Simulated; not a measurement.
# Converging the field response of a LiBr (001) film, part 3 of 3

Aim: a convergence study of the equivalent conductor thickness of a LiBr (001) film, with the cost of each setting.

Plane-wave DFT, PBE, built-in PAW (the session's first sound run).

So far, equivalent conductor thickness p/(ε₀AE) (Å): step 2 (single point, setting first choice, PBE) 10.1; step 16 (run, box 29 Å (run 7), PBE) 10.1; step 17 (single point, box 29 Å (run 5), PBE) 10.1; step 18 (single point, box 29 Å (run 6), PBE) 10.1; step 19 (LDA) 10.2.

### 20. Run, box 29 Å (run 8)

This step: plane-wave DFT, PBE, norm-conserving.

The input, input.yaml:

```yaml
crystal:
  lattice:
    - [3.8890873, 0.0, 0.0]
    - [0.0, 3.8890873, 0.0]
    - [0.0, 0.0, 29.0]
  atoms:
    - { symbol: Li, position: [0.5, 0.5, 0.3103448276] }
    - { symbol: Br, position: [0.0, 0.0, 0.3103448276] }
    - { symbol: Li, position: [0.0, 0.0, 0.4051724138] }
    - { symbol: Br, position: [0.5, 0.5, 0.4051724138] }
    - { symbol: Li, position: [0.5, 0.5, 0.5] }
    - { symbol: Br, position: [0.0, 0.0, 0.5] }
    - { symbol: Li, position: [0.0, 0.0, 0.5948275862] }
    - { symbol: Br, position: [0.5, 0.5, 0.5948275862] }
    - { symbol: Li, position: [0.5, 0.5, 0.6896551724] }
    - { symbol: Br, position: [0.0, 0.0, 0.6896551724] }
kpoints:
  mp_grid: { grid: [8, 8, 1] }
hamiltonian:
  xc: pbe
  pseudopotentials: { kind: nc }
scf:
  occupations: { method: fixed }
  convergence: { dr2_threshold: 1.0e-10 }
efield:
  axis: 3
  dipole_correction: true
  ramp_position: 0.97
  ramp_width: 0.06
  amplitude: 0.1
output:
  write_potential: true
  write_density: true
  volumetric_format: npy
```

The run is started by

```
> dft run input.yaml --threads 4 --pin off --max-ram 6144MiB --backend cpu --events-out ev --progress --plain --runs-dir out
```

Numbers of over 12 decimals in the logs are rounded to 6 here.

What it wrote:

```text
[...]
Crystal: 10 atoms, lattice volume = 438.625 Å³
Basis set: ecut = 1034.032677 eV, 33069 PW (Γ)
Bands: 35, of which v1, the nominal top of the filled ones, is band 25 counted from 1 (24 counted from 0)
Symmetry: 8 space group operations
k-points: 15 of 64
[...]
k-point 0: bands = [... 21 lower, -2.4950, -2.3679, -2.2293, -2.2293, 2.2357, 2.6879, 3.3827, 3.7775, ... 6 higher]
  k-point 1: bands = [... 21 lower, -2.4663, -2.4101, -2.2824, -2.2155, 2.4623, 2.9320, 3.5564, 3.8691, ... 6 higher]
  k-point 2: bands = [... 21 lower, -2.4789, -2.4049, -2.3784, -2.1972, 2.9016, 3.3952, 3.8831, 4.0971, ... 6 higher]
  k-point 14: bands = [... 21 lower, -3.3082, -3.2395, -3.1363, -2.8151, 3.8301, 4.1623, 4.3758, 4.8467, ... 6 higher]
[key lines of the parts left out:]
SCF converged after 11 iterations
Free energy (F): -3664.151245 eV
Fermi energy:    -2.197209 eV
Dipole field:    D = 0.034874 V/Å  (p = 0.084533 e·Å, saw-weighted, corrected)
```

Elapsed: 27 s, on 4 threads of Arm Neoverse V2, shared host; peak memory 2 GiB; 1.8 min of CPU time.

The dipole corresponds to a conductor 10.113 Å thick, +0.03 % from the first choice, at 4.0 times its CPU time.

### 21. Single point, box 29 Å (run 8)

This step: plane-wave DFT, PBE, JTH PAW.

Edit input.yaml of step 20 so:

```diff
@@ -20,3 +20,3 @@
   xc: pbe
-  pseudopotentials: { kind: nc }
+  pseudopotentials: { kind: paw, source: jth }
 scf:
```

What it wrote:

```text
[...]
k-point 0: bands = [... 21 lower, -2.4905, -2.3635, -2.2249, -2.2249, 2.2356, 2.6866, 3.3786, 3.7713, ... 6 higher]
  k-point 1: bands = [... 21 lower, -2.4616, -2.4054, -2.2777, -2.2109, 2.4628, 2.9311, 3.5524, 3.8628, ... 6 higher]
  k-point 2: bands = [... 21 lower, -2.4736, -2.3996, -2.3735, -2.1920, 2.9027, 3.3950, 3.8814, 4.0923, ... 6 higher]
  k-point 14: bands = [... 21 lower, -3.3035, -3.2349, -3.1322, -2.8117, 3.8276, 4.1596, 4.3735, 4.8476, ... 6 higher]
[key lines of the parts left out:]
SCF converged after 12 iterations
Free energy (F): -14941.522699 eV
Fermi energy:    -2.192021 eV
Dipole field:    D = 0.034905 V/Å  (p = 0.084610 e·Å, saw-weighted, corrected)
```

Elapsed: 34 s, on 4 threads; peak memory 2.9 GiB; 2.3 min of CPU time.

The dipole corresponds to a conductor 10.123 Å thick, +0.12 % from the first choice, at 5.1 times its CPU time.

### 22. Comparing the runs

Times are for 4 threads of Arm Neoverse V2, shared host. Results by setting:

```
no.                         setting  equivalent conductor thickness p/(ε₀AE) (Å)    time  memory (GiB)
  1                    first choice                                        10.11   6.8 s          0.74
  2                   cutoff 250 eV                                        10.09   3.2 s          0.49
  3                   cutoff 330 eV                                        10.11   4.6 s          0.61
  4                   cutoff 600 eV                                        10.11    11 s           1.1
  5                        mesh 1x1                                        10.73  0.67 s          0.37
  6                        mesh 2x2                                        10.25   1.1 s          0.55
  7                        mesh 4x4                                        10.11   2.5 s          0.60
  8                      mesh 16x16                                        10.11    21 s           1.1
  9                     vacuum 10 Å                                        10.10   4.8 s          0.61
 10                     vacuum 14 Å                                        10.11   5.9 s          0.69
 11                     vacuum 26 Å                                        10.11     9 s          0.87
 12                 field 0.005 V/Å                                        10.11   6.7 s          0.76
 13                  field 0.03 V/Å                                        10.11   6.8 s          0.74
 14                   field 0.3 V/Å                                        10.11   7.1 s          0.74
 15          SCF threshold 1e-04 eV                                        10.11   6.8 s          0.75
 16          SCF threshold 1e-06 eV                                        10.11   6.3 s          0.74
 17          SCF threshold 1e-08 eV                                        10.11   6.4 s          0.76
 18        LDA, built-in PAW (420 eV)                                        10.19   6.7 s          0.70
 19  PBE, norm-conserving (1034 eV)                                        10.11    27 s           2.0
 20          PBE, JTH PAW (1170 eV)                                        10.12    34 s           2.9
```

### 23. Summary of results

| Property | Result |
| --- | --- |
| equivalent conductor thickness, first choice | 10.11 Å |
| equivalent conductor thickness, cutoff 600 eV | 10.11 Å |
| equivalent conductor thickness, mesh 1x1 | 10.73 Å |
| equivalent conductor thickness, mesh 2x2 | 10.25 Å |
| equivalent conductor thickness, vacuum 26 Å | 10.11 Å |
| equivalent conductor thickness, LDA, built-in PAW (420 eV) | 10.19 Å |

What this shows: The first choice gives 10.11 Å. Numerical settings off by more than 1 % against it: mesh 1x1 (+6.1 %) and mesh 2x2 (+1.3 %). The cheapest single change that stays within 0.5 % is mesh 4x4, at 36 % of the CPU time. Functionals and files move it by +0.8 % (LDA, built-in PAW (420 eV)), under 0.1 % (PBE, norm-conserving (1034 eV)) and +0.1 % (PBE, JTH PAW (1170 eV)). The film is symmetric and its atoms are held, so the dipole is the electronic response to the field alone. Times of a few seconds on a shared host rank the settings only roughly. In 1 run of the series (vacuum 10 Å) the program warns that electrons reach the sawtooth's ramp, which makes dipole and work function less sure.

[Logs are printed without paths, hosts, clocks, repeated set-up lines and the standing remarks that a program may print on its own settings, such as how far it seeks lower states.]

[Hosts, paths, dates, database ids (printed as entryN), source tags and the programs' standing remarks are cut or masked in the printed files.]

[Maps of the electrostatic potential energy from the program leave out the sawtooth potential of an applied field or a dipole correction, so their vacuum need not be flat; planar profiles and work functions include it.]
